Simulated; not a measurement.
# InSe monolayer: modes against uniaxial strain along a, the zigzag direction, with the width clamped, part 2 of 3

Aim: how do the optical modes of InSe monolayer shift and split under this strain?

DFT PBEsol, scalar-relativistic, plane waves, PAW; PAW set soft_1.

So far: Starting point; Bringing the structure to rest.

## 3. Tight relaxation

Phonons need small forces and stress, so the relaxation is finished with tight tolerances on 9×9×1 k points.

input.yaml reads:

```yaml
crystal:
  lattice:
    - [3.9962906255, 0.0, 0.0]
    - [-1.9981453128, 3.4608892026, 0.0]
    - [0.0, 0.0, 34.09996]
  atoms:
    - { symbol: In, position: [0.3333333333, 0.6666666667, 0.3632434002] }
    - { symbol: In, position: [0.3333333333, 0.6666666667, 0.2819186469] }
    - { symbol: Se, position: [0.6666666667, 0.3333333333, 0.4008638903] }
    - { symbol: Se, position: [0.6666666667, 0.3333333333, 0.2442981568] }
  periodic: [true, true, false]
kpoints:
  mp_grid: { grid: [9, 9, 1] }
hamiltonian:
  xc: pbesol
  pseudopotentials: { kind: paw, paw: { folder: soft_1 }, xc_functional: pbe }
scf:
  occupations: { method: fixed }
output:
  forces: true
  stress: true
  eigenvalues: true
  write_density: true
  write_potential: true
  elf: true
  volumetric_format: npy
relax:
  adjacent_minimum: "off"
  f_tol: 0.001
  max_steps: 60
  cell: { stress_2d_tol: 0.002 }
```

Started as:

```bash
dft run input.yaml --threads 4 --pin off --max-ram 16384MiB --backend cpu --events-out ev --progress --plain --runs-dir out
```

Numbers of over 12 decimals in the logs are rounded to 6 here.

Log:

```text
[...]
Crystal: 4 atoms, lattice volume = 471.627 Å³
Basis set: ecut = 420 eV, 9281 PW (Γ), exchange–correlation on 54×54×480 points (8 copies of the dense FFT grid, shifted against one another)
Bands: 35, of which v1, the nominal top of the filled ones, is band 29 counted from 1 (28 counted from 0)
Symmetry: 12 space group operations
[...]
k-points: 12 of 81 (time reversal used)
[...]
--- Relaxed structure (3 steps of the walk, 2 accepted, 1 SCFs on fresh bases) ---
[...]
cell:  # Å, volume = 471.5787 Å³
    - [3.996086, 2.8866014999126038e-11, 0]
    - [-1.998043, 3.460712, 0]
    - [0, 0, 34.09996]
  atoms:
    - { symbol: In, position: [0.333333, 0.666667, 0.363245] }
    - { symbol: In, position: [0.333333, 0.666667, 0.281917] }
    - { symbol: Se, position: [0.666667, 0.333333, 0.400874] }
    - { symbol: Se, position: [0.666667, 0.333333, 0.244288] }
[key lines of the parts left out:]
SCF converged after 10 iterations
Free energy (F): -21901.256096 eV
Fermi energy:    -6.008432 eV
P = ½ c Tr σ = -0.0018 N/m
```

Run time: 27 s. Hardware: 4 threads of Arm Neoverse V1, shared host; peak memory 0.81 GiB.

Little changed from the start: no atom moved by 0.005 Å and no cell edge by 0.1 %.

This step gave:

* gap on the k-mesh: 1.648 eV
* area per atom: 3.457 Å²

ELF in the ac plane at fractional y = 0.333, with atoms of Se within 0.2 Å of it. It is the smooth field of the valence electrons, not physical close to the nuclei.

Ten even steps from '_' (0.00) to '@' (0.80), each cell a mean:
```
____________________________
____________________________
____________________________
____________________________
____________________________
____________________________
____________________________
____________________________
____________________________
____________________________
____________________________
____________________________
____________..::::::::::..__
--..____::**%%@@@@@@@@@@%%##
++::..::==##@@%%**==++%%@@%%
----------------------------
--======--::..............::
==::::::--++##%%##****##%%**
++::__..==##@@@@%%##%%@@@@%%
__________::--++++**++++==::
____________________________
____________________________
____________________________
____________________________
```
Columns run along a (4.0 Å), rows up along c (34.1 Å). Atoms in or near the plane, at fractional coordinates: Se at (0.67, 0.40), Se at (0.67, 0.24).

Electrostatic potential energy in the ac plane at fractional y = 0.333, with atoms of Se within 0.2 Å of it. With pseudopotentials it is smooth inside the atoms' cores, unlike the true potential.

Ten even steps from '0' (-15 eV) to '9' (0 eV), each cell a mean:
```
99999999999999
99999999999999
99999999999999
99999999999999
99999999999999
99999999999999
99999999999999
99999999999999
99999999999999
99999999999999
99999999999999
99999999999999
99999999999999
99999875444568
67676510254004
65445778777877
76667788898888
65455542343235
89998742344236
99999999999999
99999999999999
99999999999999
99999999999999
99999999999999
```
Columns run along a (4.0 Å; values clipped at the 3rd and 97th percentile), rows up along c (34.1 Å). Atoms in or near the plane, at fractional coordinates: Se at (0.67, 0.40), Se at (0.67, 0.24).

Valence density in the ac plane at fractional y = 0.333, with atoms of Se within 0.2 Å of it. It is the smooth field of the valence electrons, not physical close to the nuclei.

Ten steps, logarithmic in the rise over the least value, from '0' (0 e/Å³) to '9' (19 e/Å³), each cell a mean:
```
00000000000000
00000000000000
00000000000000
00000000000000
00000000000000
00000000000000
00000000000000
00000000000000
00000000000000
00000000000000
00000000000000
00000000000000
00000000000000
00000012233210
11111224799632
11111111111111
01110000000000
11111123576422
00000124798521
00000000000000
00000000000000
00000000000000
00000000000000
00000000000000
```
Columns run along a (4.0 Å), rows up along c (34.1 Å). Atoms in or near the plane, at fractional coordinates: Se at (0.67, 0.40), Se at (0.67, 0.24).

The largest force component left is 0.17 meV/Å, within the tolerances set.

## 4. Zone-centre response at rest

The force constants come from the linear response of the density to a displacement.

The modes at rest are the reference of the series.

input.yaml, the sections that differ from step 3:

```yaml
crystal:
  lattice:
    - [3.9960860633, 0.0, 0.0]
    - [-1.9980430317, 3.4607120465, 0.0]
    - [0.0, 0.0, 34.09996]
  atoms:
    - { symbol: In, position: [0.3333333333, 0.6666666667, 0.3632454349] }
    - { symbol: In, position: [0.3333333333, 0.6666666667, 0.2819166122] }
    - { symbol: Se, position: [0.6666666667, 0.3333333333, 0.4008740466] }
    - { symbol: Se, position: [0.6666666667, 0.3333333333, 0.2442880005] }
  periodic: [true, true, false]
output:
  eigenvalues: true
phonons:
  method: dfpt
# kpoints, hamiltonian, scf: as in step 3
# relax: removed
```

Log:

```text
Warning: crystal.symmetry: narrowed to the stabiliser of the run's FFT grids — unitary ops 12 → 6. A phonons.method: dfpt run fills in the rows of the dynamical matrix that it does not solve by its symmetry operations, which is exact only for operations that map its FFT grids onto themselves: filled in by any other, the frequencies could depend on the order in which like atoms are typed, or, by more than the grids' own error, on where the crystal sits among the grids' points. Excluded: 6 operations. The run can therefore solve more perturbations, solve them on more k-points, or both, and cost more. [rest of the remark cut]
[...]
Crystal: 4 atoms, lattice volume = 471.579 Å³
Basis set: ecut = 420 eV, 9281 PW (Γ), exchange–correlation on 54×54×480 points (8 copies of the dense FFT grid, shifted against one another)
Bands: 35, of which v1, the nominal top of the filled ones, is band 29 counted from 1 (28 counted from 0)
Symmetry: 12 space group operations
k-points: 25 of 81 (irreducible under 2 space group operations, time reversal used)
[...]
SCF iter  12: F=-21901.256096 eV  HF=-21901.256096 eV  |F-HF|=5.82e-11  |Δ(HF+E_count)|=  2.00e-10  Δρ=3.76e-8  dr2=2.79e-11  ethr=1.00e-12  ⟨swp⟩=25.1  Hψ=7781  notcnv=0
SCF 1 converged in 12 iterations: F = -21901.256096 eV  dr2 = 2.79e-11
[...]
DFPT response loops at Γ: preconditioner auto → none (the input reference at scf.mixing.eps_inf says where Resta's filter doesn't serve); β = 0.50; Broyden in place of MSR1
SCF converged after 12 iterations
Free energy (F): -21901.256096 eV
[...]
Internal energy: -21901.256096 eV  (E = F + TS)
E sigma→0 (E₀):  -21901.256096 eV
Fermi energy:    -6.008434 eV
[...]
--- Band table (eV; the first three rows and the last of 25) ---
  k-point 0: bands = [... 25 lower, -6.4578, -6.3799, -6.3799, -6.0821, -4.3602, -3.1977, -0.9082 (-0.9082°), -0.9082 (-0.9082°), ... 2 higher]
  k-point 1: bands = [... 25 lower, -7.0311, -6.6141, -6.5178, -6.0172, -3.7637, -2.5826, -1.5380 (-1.5380°), -0.7853 (-0.7853°), ... 2 higher]
  k-point 2: bands = [... 25 lower, -7.7164, -6.9671, -6.8331, -6.0406, -3.2002, -2.9200, -1.2247 (-1.2247°), -1.0238 (-1.0237°), ... 2 higher]
  k-point 24: bands = [... 25 lower, -8.3352, -8.0474, -7.5462, -6.4478, -2.9674, -2.8289, -1.9095, -0.6219, ... 2 higher]
  ° read free of the cell's end (the report's vacuum.weakly_bound_levels)
--- Phonons (Γ-DFPT): 8 representative perturbations + reference, on 25 of 81 k-points (Σ response iterations 31) ---
  ASR residual: 8.274e-5 → 0.000e0 eV/Å²; symmetrization residual: 3.712e-5 eV/Å²
  The last average, over the group as it would stand without the narrowing to the FFT grids, took up to 1.361e-5 eV/Å² of the zone centre's force constants
  ASR residual per site (eV/Å²): 4.73e-5 2.55e-5 4.97e-5 8.27e-5
  Γ frequencies (cm⁻¹): 0.00 0.00 0.00 36.28 36.28 105.87 169.58 169.58 173.56 173.56 198.95 226.42
  non-analytic LO–TO correction: not included (Born effective charges unavailable; polar crystals: no LO–TO splitting at Γ)
```

Run time: 2.1 min. Hardware: 4 threads; peak memory 1.9 GiB.

Reading the cycles: dr2 is the Hartree energy of the density residual (eV), the measure of convergence; HF is the Harris–Foulkes estimate of the energy, which meets the free energy F at convergence.

Numbers from this step:

```yaml
sum_rule_residual_before_enforcement: 8.27e-5 eV/Å²
point_group: -6m2
highest_optical_mode_at_the_zone_centre_no_lo_to_term: 226.4 cm⁻¹
lowest_optical_zone_centre_mode: 36.28 cm⁻¹
```

Without the LO-TO term. Patterns of degenerate modes are one choice out of their space. The modes at Γ (shares of kinetic energy by element, %):

| mode | frequency (cm⁻¹) | symmetry | In % | Se % |
| --- | --- | --- | --- | --- |
| 1 | 0.0 | acoustic | 59 | 41 |
| 2 | 0.0 | acoustic | 59 | 41 |
| 3 | 0.0 | acoustic | 59 | 41 |
| 4 | 36.3 | E'' | 62 | 38 |
| 5 | 36.3 | E'' | 62 | 38 |
| 6 | 105.9 | A1' | 30 | 70 |
| 7 | 169.6 | E'' | 38 | 62 |
| 8 | 169.6 | E'' | 38 | 62 |
| 9 | 173.6 | E' | 41 | 59 |
| 10 | 173.6 | E' | 41 | 59 |
| 11 | 198.9 | A2'' | 41 | 59 |
| 12 | 226.4 | A1' | 70 | 30 |

Displacements in mode 4 (36.3 cm⁻¹), the largest set to 1:
```
In1  0.00  1.00  0.00
In2  0.00 -1.00  0.00
Se3  0.00  0.95  0.00
Se4  0.00 -0.95  0.00
```

Displacements in mode 9 (173.6 cm⁻¹), the largest set to 1:
```
In1 -0.07 -0.69  0.00
In2 -0.07 -0.69  0.00
Se3  0.11  1.00  0.00
Se4  0.11  1.00  0.00
```

Before it was imposed, the acoustic sum rule was missed by 8.3e-5 eV/Å². Small misses are needed for a sound result but don't prove that mesh and cutoff are converged. The lowest optical mode is real, 36.3 cm⁻¹.

## 5. A member of the series: uniaxial strain of +5 % along a, the zigzag direction, with the width clamped

The cell takes a uniaxial strain of +5 % along a, the zigzag direction, with the width clamped. The cell is held, and the atoms relax in it.

input.yaml, the sections that differ from step 4:

```yaml
crystal:
  lattice:
    - [4.1958903663, 0.0, 0.0]
    - [-2.0979451832, 3.4607120465, 0.0]
    - [0.0, 0.0, 34.09996]
  atoms:
    - { symbol: In, position: [0.3309855104, 0.6619710208, 0.3633177691] }
    - { symbol: In, position: [0.3309855104, 0.6619710208, 0.281844278] }
    - { symbol: Se, position: [0.6690144896, 0.3380289792, 0.3996179227] }
    - { symbol: Se, position: [0.6690144896, 0.3380289792, 0.2455441244] }
  periodic: [true, true, false]
output:
  forces: true
  stress: true
  eigenvalues: true
relax:
  adjacent_minimum: "off"
  f_tol: 0.001
  max_steps: 60
# kpoints, hamiltonian, scf: as in step 4
# phonons: removed
```

Log:

```text
[...]
F+E_penalty+E_count = -21901.20259637 eV   max|allowed force component| = 3.073e-4 eV/Å
  cell:  # Å, volume = 495.1576 Å³
    - [4.1958903663, 3.031093678722905e-11, 0.0]
    - [-2.097945183175, 3.460712, 0.0]
    - [0.0, 0.0, 34.09996]
  atoms:
    - { symbol: In, position: [0.330439, 0.660879, 0.363336] }
    - { symbol: In, position: [0.330439, 0.660879, 0.281826] }
    - { symbol: Se, position: [0.669561, 0.339121, 0.399296] }
    - { symbol: Se, position: [0.669561, 0.339121, 0.245867] }
[key lines of the parts left out:]
SCF converged after 5 iterations
Free energy (F): -21901.202596 eV
Fermi energy:    -5.869862 eV
P = ½ c Tr σ = -1.5383 N/m
```

The job ended after 46 s (4 threads; peak memory 0.99 GiB).

The steps of the relaxation:

| step | energy less that of the first step (eV) | largest force component (eV/Å) |
| --- | --- | --- |
| 1 | 0.0000 | 0.0692 |
| 2 | 0.0010 | 0.1117 |
| 3 | -0.0010 | 0.0050 |
| 4 | -0.0010 | 0.0003 |

Relaxation step 2 was tried and not accepted.

The run keeps the 4 symmetry operations that it works with, so distortions that break them were not tested.

The atoms that moved most (Å):

| atom | dx | dy | dz | length |
| --- | --- | --- | --- | --- |
| Se3 | 0.000 | 0.004 | -0.011 | 0.012 |
| Se4 | 0.000 | 0.004 | 0.011 | 0.012 |

The relaxed structure:

```xyz
4
Lattice="4.1959 0.0000 0.0000 -2.0979 3.4607 0.0000 0.0000 0.0000 34.1000" Properties=species:S:1:pos:R:3
In    0.0000    2.2871   12.3897
In    0.0000    2.2871    9.6103
Se    2.0979    1.1736   13.6160
Se    2.0979    1.1736    8.3840
```

Numbers from this step:

| Property | Result |
| --- | --- |
| gap on the k-mesh | 1.191 eV |
| area per atom | 3.63 Å² |

The largest force component left is 0.31 meV/Å.

## 6. Zone-centre modes of the member: uniaxial strain of +5 % along a, the zigzag direction, with the width clamped

The zone-centre modes follow for uniaxial strain of +5 % along a, the zigzag direction, with the width clamped.

input.yaml, the sections that differ from step 5:

```yaml
crystal:
  lattice:
    - [4.1958903663, 0.0, 0.0]
    - [-2.0979451832, 3.4607120465, 0.0]
    - [0.0, 0.0, 34.09996]
  atoms:
    - { symbol: In, position: [0.3304394492, 0.6608788985, 0.3633359988] }
    - { symbol: In, position: [0.3304394492, 0.6608788985, 0.2818260483] }
    - { symbol: Se, position: [0.6695605508, 0.3391211015, 0.3992955435] }
    - { symbol: Se, position: [0.6695605508, 0.3391211015, 0.2458665036] }
  periodic: [true, true, false]
output:
  eigenvalues: true
phonons:
  method: dfpt
# kpoints, hamiltonian, scf: as in step 5
# relax: removed
```

Log:

```text
[...]
Crystal: 4 atoms, lattice volume = 495.158 Å³
Basis set: ecut = 420 eV, 9597 PW (Γ), exchange–correlation on 60×60×480 points (8 copies of the dense FFT grid, shifted against one another)
Bands: 35, of which v1, the nominal top of the filled ones, is band 29 counted from 1 (28 counted from 0)
Symmetry: 4 space group operations
k-points: 25 of 81 (irreducible under 2 space group operations, time reversal used)
[...]
SCF iter  12: F=-21901.202596 eV  HF=-21901.202596 eV  |F-HF|=5.09e-11  |Δ(HF+E_count)|=  5.82e-11  Δρ=5.58e-8  dr2=2.79e-11  ethr=1.00e-12  ⟨swp⟩=25.1  Hψ=8093  notcnv=0
SCF 1 converged in 12 iterations: F = -21901.202596 eV  dr2 = 2.79e-11
[...]
SCF converged after 12 iterations
Free energy (F): -21901.202596 eV
[...]
Internal energy: -21901.202596 eV  (E = F + TS)
E sigma→0 (E₀):  -21901.202596 eV
Fermi energy:    -5.869841 eV
[...]
--- Band table (eV; the first three rows and the last of 25) ---
  k-point 0: bands = [... 25 lower, -6.6852, -6.5289, -6.4465, -5.9572, -4.6787, -3.5127, -1.3424 (-1.3424°), -1.0512 (-1.0512°), ... 2 higher]
  k-point 1: bands = [... 25 lower, -7.0425, -6.9410, -6.8291, -5.8698, -4.0833, -3.0125, -1.6237 (-1.6237°), -1.2027 (-1.2027°), ... 2 higher]
  k-point 2: bands = [... 25 lower, -7.5931, -7.3074, -7.1559, -5.9085, -3.5548, -3.2225, -1.3963, -1.0393 (-1.0393°), ... 2 higher]
  k-point 24: bands = [... 25 lower, -8.3135, -8.0481, -7.4586, -6.4175, -2.8456, -2.8449, -1.8720, -0.5083, ... 2 higher]
  ° read free of the cell's end (the report's vacuum.weakly_bound_levels)
[...]
ASR residual: 8.918e-5 → 0.000e0 eV/Å²; symmetrization residual: 3.110e-5 eV/Å²
[...]
ASR residual per site (eV/Å²): 3.07e-5 3.45e-5 8.92e-5 7.78e-5
[...]
```

It took 3 min on 4 threads; peak memory 2 GiB; 11 min of CPU time.

Numbers from this step:

| Quantity | Value |
| --- | --- |
| sum-rule residual before enforcement | 8.92e-5 eV/Å² |
| point group | mm2 |
| highest optical mode at the zone centre (no LO-TO term) | 216.7 cm⁻¹ |
| lowest optical zone-centre mode | 35.51 cm⁻¹ |

Without the LO-TO term. Patterns of degenerate modes are one choice out of their space. The modes at Γ (shares of kinetic energy by element, %):

| mode | frequency (cm⁻¹) | symmetry | In % | Se % |
| --- | --- | --- | --- | --- |
| 1 | 0.0 | acoustic | 59 | 41 |
| 2 | 0.0 | acoustic | 59 | 41 |
| 3 | 0.0 | acoustic | 59 | 41 |
| 4 | 35.5 | B1 | 62 | 38 |
| 5 | 36.8 | A2 | 63 | 37 |
| 6 | 103.1 | A1 | 28 | 72 |
| 7 | 161.3 | A2 | 37 | 63 |
| 8 | 164.7 | B1 | 38 | 62 |
| 9 | 165.9 | B2 | 41 | 59 |
| 10 | 168.9 | A1 | 41 | 59 |
| 11 | 187.9 | B1 | 41 | 59 |
| 12 | 216.7 | A1 | 72 | 28 |

The lowest optical mode is real, 35.5 cm⁻¹, and the highest lies at 216.7 cm⁻¹.

For the highest optical mode at the zone centre (no LO-TO term), step 4 gave 226 cm⁻¹; this run, with strain 5 %, gives 217 cm⁻¹ (-4 %).

## 7. Relaxation of a member: uniaxial strain of -3 % along a, the zigzag direction, with the width clamped

The cell takes a uniaxial strain of -3 % along a, the zigzag direction, with the width clamped. The cell is held, and the atoms relax in it.

input.yaml, the sections that differ from step 6:

```yaml
crystal:
  lattice:
    - [3.8762034815, 0.0, 0.0]
    - [-1.9381017408, 3.4607120465, 0.0]
    - [0.0, 0.0, 34.09996]
  atoms:
    - { symbol: In, position: [0.3346085462, 0.6692170924, 0.3632109817] }
    - { symbol: In, position: [0.3346085462, 0.6692170924, 0.2819510654] }
    - { symbol: Se, position: [0.6653914538, 0.3307829076, 0.4014860168] }
    - { symbol: Se, position: [0.6653914538, 0.3307829076, 0.2436760303] }
  periodic: [true, true, false]
output:
  forces: true
  stress: true
  eigenvalues: true
relax:
  adjacent_minimum: "off"
  f_tol: 0.001
  max_steps: 60
# kpoints, hamiltonian, scf: as in step 6
# phonons: removed
```

Log:

```text
[...]
Crystal: 4 atoms, lattice volume = 457.431 Å³
Basis set: ecut = 420 eV, 9061 PW (Γ), exchange–correlation on 54×54×480 points (8 copies of the dense FFT grid, shifted against one another)
Bands: 35, of which v1, the nominal top of the filled ones, is band 29 counted from 1 (28 counted from 0)
Symmetry: 4 space group operations
[...]
F+E_penalty+E_count = -21901.23373099 eV   max|allowed force component| = 1.109e-4 eV/Å
  cell:  # Å, volume = 457.4313 Å³
    - [3.8762034815, 2.8001506415015736e-11, 0.0]
    - [-1.938101740775, 3.460712, 0.0]
    - [0.0, 0.0, 34.09996]
  atoms:
    - { symbol: In, position: [0.335272, 0.670543, 0.363193] }
    - { symbol: In, position: [0.335272, 0.670543, 0.281969] }
    - { symbol: Se, position: [0.664728, 0.329457, 0.401788] }
    - { symbol: Se, position: [0.664728, 0.329457, 0.243374] }
[key lines of the parts left out:]
SCF converged after 5 iterations
Free energy (F): -21901.233731 eV
Fermi energy:    -6.074187 eV
P = ½ c Tr σ = 1.1367 N/m
```

It took 52 s on 4 threads; peak memory 0.92 GiB; 3.4 min of CPU time.

The steps of the relaxation:

| step | energy less that of the first step (eV) | largest force component (eV/Å) |
| --- | --- | --- |
| 1 | 0.0000 | 0.0838 |
| 2 | -0.0001 | 0.1019 |
| 3 | -0.0013 | 0.0077 |
| 4 | -0.0014 | 0.0028 |
| 5 | -0.0014 | 0.0001 |

Forces are held to the 4 operations that the run works with; a distortion that breaks them can't arise in this run.

The atoms that moved most (Å):

| atom | dx | dy | dz | length |
| --- | --- | --- | --- | --- |
| Se3 | 0.000 | -0.005 | 0.010 | 0.011 |
| Se4 | 0.000 | -0.005 | -0.010 | 0.011 |

Final coordinates:

```xyz
4
Lattice="3.8762 0.0000 0.0000 -1.9381 3.4607 0.0000 0.0000 0.0000 34.1000" Properties=species:S:1:pos:R:3
In    0.0000    2.3206   12.3849
In    0.0000    2.3206    9.6151
Se    1.9381    1.1402   13.7010
Se    1.9381    1.1402    8.2990
```

This step gave:

* gap on the k-mesh: 1.882 eV
* area per atom: 3.354 Å²

The largest force component left is 0.11 meV/Å.

[end of part 2 of 3]

[Logs are printed without paths, hosts, clocks, repeated set-up lines and the standing remarks that a program may print on its own settings, such as how far it seeks lower states.]

[Hosts, paths, dates, database ids (printed as entryN), source tags and the programs' standing remarks are cut or masked in the printed files.]
